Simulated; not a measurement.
# Calculated records

```xyz
5
Lattice="4.862 0.000 0.000 0.000 4.862 0.000 0.000 0.000 4.862" Properties=species:S:1:pos:R:3 pbc="T T T" subject="Lattice dynamics of ScAlSe3 (model cell, started as cubic perovskite with Al in the octahedra)" method="DFT PBE, scalar-relativistic, plane waves, PAW; PAW set soft_1" program="unnamed code" settings_of_one_run="cutoff 420 eV, 8×8×8 k-mesh, 2×2×2 q-mesh, Methfessel-Paxton occupations, smearing width 0.2 eV, PAW set soft 1" cost="2 runs, 6.1 min in all on 4 threads of Arm Neoverse V2, shared host (the runs of this entry)" notes="The structure was built from a prototype and need not be the compound’s stable phase. The program’s warnings: vibrations at or below zero. With no gap, or one that is small against the smearing, the frequencies hang on the k mesh and the smearing, most of all near Kohn anomalies. The starting cell was built on a prototype and not taken from a measurement, so the phase need not exist. These are harmonic frequencies at zero temperature: anharmonic shifts, linewidths and thermal expansion are left out." space_group_within_0p01_a="Pm-3m" volume_per_atom="23.0 Å³" electronic_character="no gap on this mesh" highest_optical_mode_at_the_zone_centre_no_lo_to_term="335 cm⁻¹" lowest_optical_zone_centre_mode="-187 cm⁻¹" lowest_mode_on_the_q_mesh_acoustic_modes_at_gamma_apart="-187 cm⁻¹" highest_frequency_on_the_path_or_at_a_solved_wavevector="337 cm⁻¹" imaginary_modes_on_the_2x2x2_q_mesh="yes"
Sc    0.000    0.000    0.000
Al    2.431    2.431    2.431
Se    2.431    2.431    0.000
Se    2.431    0.000    2.431
Se    0.000    2.431    2.431
```

[Logs are printed without paths, hosts, clocks, repeated set-up lines and the standing remarks that a program may print on its own settings, such as how far it seeks lower states.]

[Hosts, paths, dates, database ids (printed as entryN), source tags and the programs' standing remarks are cut or masked in the printed files.]
